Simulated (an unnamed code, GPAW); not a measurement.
# Polarising 2H-NbSTe 3 layers, 2H (AA') with a field along the normal

The dipole of the cell at several fields, atoms fixed. What does the strongest field give, and what length does the slope stand for?

Set-up. GPAW 26.7.0, plane waves (400 eV), PAW setups, PBE, 9×9 mesh, a dipole layer in the vacuum; geometry relaxed without an applied field with the unnamed code. The cell's area is 10.46 Å², and e/ε0 = 180.95 V Å.

The runs, one held back:

| field (V/Å) | dipole (e Å) |
| --- | --- |
| −0.2 | −0.2492 |
| −0.1 | −0.1422 |
| −0.05 | −0.0887 |
| 0.05 | 0.0183 |
| 0.1 | 0.0718 |
| 0.2 | 0.1790 |
| 0.3 | ? |

Q: What is the dipole at 0.3 V/Å?

Worked answer. A line through the 6 points has the slope α = 1.070 e Å per V/Å and the intercept p₀ = −0.0352 e Å (r.m.s. residual 5.5e−05). At 0.3 V/Å it gives p = −0.0352 + 1.070 × 0.3 = 0.2859 e Å; the run gives 0.2862 e Å, so the response stays linear to 0.1 % of the induced part. Dividing by ε0 and the area: α/(ε0 A) = 1.070 × 180.95 / 10.46 = 18.52 Å, against 16.23 Å between the outer nuclei.

Caveats: This is the electronic response alone; ions that move would add to it in polar layers. No run was spin-polarised, so magnetic states weren't tested. Spin-orbit coupling is left out, which matters for the heavier atoms here.

Measured cost of this study's runs, whether or not they are used above (NbTeS, 9 atoms), on shared hosts:

| program | run | level | k-mesh | cutoff | hardware | runs | wall time |
| --- | --- | --- | --- | --- | --- | --- | --- |
| unnamed code | cell relaxation | PBE+D3(BJ) | 9×9×1 | 420 eV | 4 threads of Arm Neoverse V1 | 1 | 1.8 min |
